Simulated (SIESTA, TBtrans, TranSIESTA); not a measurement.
# Transport through 5 layers of Ta in Cu(111), on the host's in-plane sites (partly relaxed at zero bias, lead layers held), part 2 of 2

Which level of theory is enough for the transmission of 5 layers of Ta in Cu(111), on the host's in-plane sites (partly relaxed at zero bias, lead layers held)? The current runs along the third cell vector; the first and last atoms are layers of the leads.

SIESTA 5.4.2, TranSIESTA 5.4.2 and TBtrans 5.4.2; PBE, numerical atomic orbitals (DZP), PseudoDojo norm-conserving files converted to PSML; periodic bulk run (the session's first sound run).

So far, conductance (G₀): step 5 (transmission at zero bias) 0.365; step 7 (case periodic cell) 0.363; step 9 (case basis SZP, periodic cell) 0.361. Also open channels of the lead: 0.802 in steps 5, 7 and 9.

In doubt: a PseudoDojo file used here is known to give poor structures and forces (steps 12, 13), which bears on pressures, cells, forces and phonons.

### 10. The junction at zero bias, case functional LDA, periodic cell

This step: LDA, numerical atomic orbitals (DZP), PseudoDojo norm-conserving files converted to PSML; periodic run of the junction (SIESTA 5.4.2).

Changed here: functional LDA, periodic cell. The functional moves the levels of the channel against the Fermi level. The electrode was run again at this level first.

DEV.fdf reads:

```
SystemLabel DEV
NumberOfAtoms 18
NumberOfSpecies 2
%block ChemicalSpeciesLabel
  1 29 Cu
  2 73 Ta
%endblock ChemicalSpeciesLabel
LatticeConstant 1.0 Ang
%block LatticeVectors
  2.573869 0.000000 0.000000
  1.286934 2.229036 0.000000
  0.000000 0.000000 43.266182
%endblock LatticeVectors
AtomicCoordinatesFormat Ang
%block AtomicCoordinatesAndAtomicSpecies
  0.000000 0.000000 1.050777 1
  1.286934 0.743012 3.152332 1
  2.573869 1.486024 5.253887 1
  0.000000 0.000000 7.353532 1
  1.286932 0.743011 9.489441 1
  2.573885 1.486033 11.645349 1
  -0.000004 -0.000002 14.277767 2
  1.286933 0.743012 17.397568 2
  2.573869 1.486024 20.582268 2
  0.000001 0.000000 23.766807 2
  1.286938 0.743014 26.886767 2
  2.573855 1.486016 29.515553 1
  0.000002 0.000001 31.674961 1
  1.286934 0.743012 33.810911 1
  2.573868 1.486024 35.910680 1
  0.000000 0.000000 38.012294 1
  1.286934 0.743012 40.113849 1
  2.573869 1.486024 42.215404 1
%endblock AtomicCoordinatesAndAtomicSpecies
XC.Functional LDA
XC.Authors PW92
PAO.BasisSize DZP
PAO.EnergyShift 0.01 Ry
PAO.SplitNorm 0.15
Mesh.Cutoff 300 Ry
ElectronicTemperature 300 K
Spin non-polarized
MaxSCFIterations 200
SCF.MustConverge true
SCF.DM.Tolerance 0.0001
SCF.H.Tolerance 0.001 eV
SCF.Mixer.Method Pulay
SCF.Mixer.Weight 0.05
SCF.Mixer.History 10
WriteMullikenPop 1
%block kgrid.MonkhorstPack
  10 0 0 0.0
  0 10 0 0.0
  0 0 2 0.0
%endblock kgrid.MonkhorstPack
%block TS.Elecs
  Left
  Right
%endblock TS.Elecs
%block TS.Elec.Left
  HS ELEC.TSHS
  DM-init bulk
  chemical-potential Left
  semi-inf-direction -A3
  electrode-position 1
  bulk true
  Eta 0.0001 eV
  Out-of-core true
  tbt.Out-of-core false
%endblock TS.Elec.Left
%block TS.Elec.Right
  HS ELEC.TSHS
  DM-init bulk
  chemical-potential Right
  semi-inf-direction +A3
  electrode-position end -1
  bulk true
  Eta 0.0001 eV
  Out-of-core true
  tbt.Out-of-core false
%endblock TS.Elec.Right
%block TS.ChemPots
  Left
  Right
%endblock TS.ChemPots
%block TS.ChemPot.Left
  mu V/2
  contour.eq
    begin
      C-Left
      T-Left
    end
%endblock TS.ChemPot.Left
%block TS.Contour.C-Left
  part circle
  from -130.0 eV + V/2 to -10 kT + V/2
  points 40
  method g-legendre
%endblock TS.Contour.C-Left
%block TS.Contour.T-Left
  part tail
  from prev to inf
  points 10
  method g-fermi
%endblock TS.Contour.T-Left
%block TS.ChemPot.Right
  mu -V/2
  contour.eq
    begin
      C-Right
      T-Right
    end
%endblock TS.ChemPot.Right
%block TS.Contour.C-Right
  part circle
  from -130.0 eV - V/2 to -10 kT - V/2
  points 40
  method g-legendre
%endblock TS.Contour.C-Right
%block TS.Contour.T-Right
  part tail
  from prev to inf
  points 10
  method g-fermi
%endblock TS.Contour.T-Right
TS.Elecs.Neglect.Principal true
TS.Contours.Eq.Pole 2.5 eV
%block TS.Contours.nEq
  neq
%endblock TS.Contours.nEq
%block TS.Contour.nEq.neq
  part line
  from -|V|/2 - 5 kT to |V|/2 + 5 kT
  delta 0.02 eV
  method mid-rule
%endblock TS.Contour.nEq.neq
Diag.ParallelOverK true
SaveElectrostaticPotential true
DM.UseSaveDM true
SolutionMethod diagon
TS.HS.Save true
```

Run with:

```sh
$ OMP_NUM_THREADS=1 mpirun -n 4 siesta DEV.fdf > lda.scf0.out
```

The job ended after 5.4 min (4 MPI ranks of Arm Neoverse V1, shared host; peak memory 0.98 GiB).

Counted from each run's Fermi level, the end layer's on-site energies lie 0.010 eV from those of the bulk electrode, a small step on average. The largest force on an atom between the electrode layers is 0.50 eV/Å.

### 11. Transmission at zero bias, case functional LDA, periodic cell

This step: LDA, numerical atomic orbitals (DZP), PseudoDojo norm-conserving files converted to PSML; Hamiltonian of the periodic cell between leads' self-energies (TBtrans 5.4.2).

TBT.fdf reads:

```
TS.Voltage 0 eV
TBT.HS DEV.TSHS
%block TBT.k
  20 0 0 0.0
  0 20 0 0.0
  0 0 1 0.0
%endblock TBT.k
%block TBT.Contour.line
  from -0.62 eV to 0.62 eV
  delta 0.04 eV
  method mid-rule
%endblock TBT.Contour.line
TBT.T.Bulk true
TBT.DOS.Gf true
TBT.T.Eig 0
TBT.Elecs.Eta 0.0001 eV
%include DEV.fdf
```

Run with:

```sh
$ OMP_NUM_THREADS=1 mpirun -n 4 tbtrans TBT.fdf > lda.tbt0.out
```

Run time: 46 s. Hardware: 4 MPI ranks; peak memory 0.21 GiB.

One spin. Transmission against energy, zero at the Fermi level:

| energy (eV) | transmission |
| --- | --- |
| -0.600 | 0.289 |
| -0.560 | 0.277 |
| -0.480 | 0.336 |
| -0.440 | 0.342 |
| -0.360 | 0.328 |
| -0.320 | 0.360 |
| -0.240 | 0.442 |
| -0.200 | 0.423 |
| -0.160 | 0.410 |
| -0.120 | 0.429 |
| -0.080 | 0.392 |
| -0.040 | 0.367 |
| 0.000 | 0.360 |
| 0.040 | 0.356 |
| 0.080 | 0.372 |
| 0.160 | 0.387 |
| 0.200 | 0.365 |
| 0.240 | 0.363 |
| 0.320 | 0.375 |
| 0.360 | 0.381 |
| 0.440 | 0.409 |
| 0.480 | 0.411 |
| 0.560 | 0.421 |
| 0.600 | 0.434 |

The conductance is 0.366 G0, within 0.5 % of that of the case PBE, DZP. Per area that is a resistance of 0.00203 Ω µm², or 1.10 fΩ m² once the contact resistance of the lead's 0.7988 channels (thermal mean) is taken off.

### 12. Self-consistent junction, 0 V

This step: PBE, numerical atomic orbitals (DZP), PseudoDojo norm-conserving files converted to PSML; periodic run of the junction (SIESTA 5.4.2).

 The transverse mesh named in this case acts in the transmission step alone.

Edit DEV.fdf of step 10 so:

```diff
@@ -34,4 +34,4 @@
 %endblock AtomicCoordinatesAndAtomicSpecies
-XC.Functional LDA
-XC.Authors PW92
+XC.Functional GGA
+XC.Authors PBE
 PAO.BasisSize DZP
```

Run with:

```sh
$ OMP_NUM_THREADS=1 mpirun -n 4 siesta DEV.fdf > dense.scf0.out
```

Run time: 5.1 min. Hardware: 4 MPI ranks; peak memory 0.98 GiB.

Counted from each run's Fermi level, the end layer's on-site energies lie 0.013 eV from those of the bulk electrode, a small step on average. The largest force on an atom between the electrode layers is 0.61 eV/Å.

### 13. T(E) at 0 V

This step: PBE, numerical atomic orbitals (DZP), PseudoDojo norm-conserving files converted to PSML; Hamiltonian of the periodic cell between leads' self-energies (TBtrans 5.4.2).

Edit TBT.fdf of step 11 so:

```diff
@@ -3,4 +3,4 @@
 %block TBT.k
-  20 0 0 0.0
-  0 20 0 0.0
+  40 0 0 0.0
+  0 40 0 0.0
   0 0 1 0.0
```

Run with:

```sh
$ OMP_NUM_THREADS=1 mpirun -n 4 tbtrans TBT.fdf > dense.tbt0.out
```

It took 2.8 min on 4 MPI ranks; peak memory 0.28 GiB.

One spin. Table of transmission by energy, zero at the Fermi level:

| energy (eV) | transmission |
| --- | --- |
| -0.600 | 0.299 |
| -0.560 | 0.298 |
| -0.520 | 0.298 |
| -0.480 | 0.318 |
| -0.440 | 0.313 |
| -0.400 | 0.324 |
| -0.360 | 0.339 |
| -0.320 | 0.339 |
| -0.280 | 0.363 |
| -0.240 | 0.363 |
| -0.200 | 0.357 |
| -0.160 | 0.371 |
| -0.120 | 0.351 |
| -0.080 | 0.351 |
| -0.040 | 0.349 |
| 0.000 | 0.355 |
| 0.040 | 0.369 |
| 0.080 | 0.371 |
| 0.120 | 0.380 |
| 0.160 | 0.386 |
| 0.200 | 0.388 |
| 0.240 | 0.407 |
| 0.280 | 0.418 |
| 0.320 | 0.430 |
| 0.360 | 0.438 |
| 0.400 | 0.443 |
| 0.440 | 0.443 |
| 0.480 | 0.447 |
| 0.520 | 0.449 |
| 0.560 | 0.460 |
| 0.600 | 0.455 |

The conductance is 0.358 G0, 1.8 % under that of the case PBE, DZP. Per area that is a resistance of 0.00207 Ω µm², or 1.13 fΩ m² once the contact resistance of the lead's 0.7864 channels (thermal mean) is taken off.

### 14. Levels compared

This step: transmission of one junction over levels of basis, functional and code, with cost (SIESTA post-processed).

The levels are set side by side. They share one geometry, unless a row names other leads, so they differ by the settings that each row names.

Times from shared hosts. Ladder, by row:

| level | program | T at E_F, sum over listed spins | conductance (G0) | r.m.s. of T(E) from the first row | core-minutes, all zero-bias steps |
| --- | --- | --- | --- | --- | --- |
| PBE, DZP | TBtrans | 0.3688 | 0.3647 | 0 | 62.14 |
| periodic cell | TBtrans | 0.3541 | 0.3626 | 0.009924 | 25.43 |
| basis SZP, periodic cell | TBtrans | 0.3672 | 0.3607 | 0.01684 | 10.92 |
| functional LDA, periodic cell | TBtrans | 0.3604 | 0.3655 | 0.01063 | 25.53 |
| periodic cell, transverse k mesh 40×40 | TBtrans | 0.3551 | 0.3582 | 0.03868 | 32.53 |

1e-10 stands for smaller values and for energies where a level's lead has no channel. Transmission against energy, zero at the Fermi level:

| energy (eV) | PBE, DZP | periodic cell | basis SZP, periodic cell | functional LDA, periodic cell | periodic cell, transverse k mesh … |
| --- | --- | --- | --- | --- | --- |
| -0.600 | 0.278 | 0.281 | 0.298 | 0.289 | 0.299 |
| -0.560 | 0.281 | 0.274 | 0.269 | 0.277 | 0.298 |
| -0.520 | 0.276 | 0.285 | 0.292 | 0.296 | 0.298 |
| -0.440 | 0.358 | 0.350 | 0.325 | 0.342 | 0.313 |
| -0.400 | 0.339 | 0.332 | 0.313 | 0.331 | 0.324 |
| -0.360 | 0.325 | 0.327 | 0.316 | 0.328 | 0.339 |
| -0.320 | 0.344 | 0.363 | 0.355 | 0.360 | 0.339 |
| -0.280 | 0.413 | 0.414 | 0.415 | 0.418 | 0.363 |
| -0.240 | 0.428 | 0.426 | 0.428 | 0.442 | 0.363 |
| -0.200 | 0.416 | 0.409 | 0.399 | 0.423 | 0.357 |
| -0.160 | 0.396 | 0.411 | 0.394 | 0.410 | 0.371 |
| -0.120 | 0.420 | 0.427 | 0.413 | 0.429 | 0.351 |
| -0.080 | 0.401 | 0.405 | 0.373 | 0.392 | 0.351 |
| -0.040 | 0.360 | 0.354 | 0.342 | 0.367 | 0.349 |
| 0.000 | 0.369 | 0.354 | 0.367 | 0.360 | 0.355 |
| 0.040 | 0.350 | 0.372 | 0.372 | 0.356 | 0.369 |
| 0.080 | 0.358 | 0.343 | 0.333 | 0.372 | 0.371 |
| 0.120 | 0.341 | 0.347 | 0.337 | 0.347 | 0.380 |
| 0.160 | 0.372 | 0.386 | 0.386 | 0.387 | 0.386 |
| 0.200 | 0.362 | 0.357 | 0.346 | 0.365 | 0.388 |
| 0.280 | 0.370 | 0.369 | 0.364 | 0.378 | 0.418 |
| 0.320 | 0.373 | 0.376 | 0.372 | 0.375 | 0.430 |
| 0.360 | 0.379 | 0.381 | 0.379 | 0.381 | 0.438 |
| 0.400 | 0.384 | 0.389 | 0.382 | 0.393 | 0.443 |
| 0.440 | 0.417 | 0.409 | 0.386 | 0.409 | 0.443 |
| 0.520 | 0.410 | 0.411 | 0.401 | 0.414 | 0.449 |
| 0.560 | 0.414 | 0.418 | 0.408 | 0.421 | 0.460 |
| 0.600 | 0.425 | 0.432 | 0.418 | 0.434 | 0.455 |

### 15. Summary of results

```json
{
 "conductance, PBE, DZP": "0.365 G₀",
 "conductance, periodic cell": "0.363 G₀",
 "conductance, basis SZP, periodic cell": "0.361 G₀",
 "conductance, functional LDA, periodic cell": "0.366 G₀",
 "conductance, periodic cell, transverse k mesh 40×40": "0.358 G₀"
}
```

The conductance is 0.365 G0 by PBE, DZP and spans 0.358 (periodic cell, transverse k mesh 40×40) to 0.366 G0 (functional LDA, periodic cell) over the 5 levels of the ladder counted here; side tests aren't counted. So the choice hardly matters here. In the case PBE, DZP the junction passes 45 % of what the lead's channels allow. Among rungs that give a conductance the cost spans 11 to 62 core-minutes on shared hosts, where costs within about 30 % count as alike and the number of cycles enters too; among the ladder's rungs the cheapest within 10 % of the conductance by PBE, DZP is basis SZP, periodic cell, a match at the Fermi level that need not hold over the whole curve. The relaxation did not reach its force limit, so the geometry of all these runs is only partly relaxed. In the case periodic cell T(E) doesn't run one way near the Fermi level; it lies from 0.34 to 0.40 within 0.08 eV. T(E) is not on one transverse mesh throughout (20×20 and 40×40), so differences between cases hold the meshes' errors too. TranSIESTA warns that the electrodes have fewer than the 20 k-points along the current that it recommends. The first level has open boundaries; rungs on a periodic cell are best compared with each other, since against an open run the change of boundary enters too. The film keeps the host's in-plane lattice and layer stacking, a strained phase that need not be stable. fcc stacking is not the stable structure of Ta, so the film is a hypothetical or metastable phase. Spin-orbit coupling is left out. Of the session's 17 records, 4 are not shown: repeated electrode runs and relaxations, cycles of the same form as earlier ones, some side tests of settings, or summaries that rest on unsound runs.

[Logs are printed without paths, hosts, clocks, repeated set-up lines and the standing remarks that a program may print on its own settings, such as how far it seeks lower states.]

[Hosts, paths, dates, database ids (printed as entryN), source tags and the programs' standing remarks are cut or masked in the printed files.]
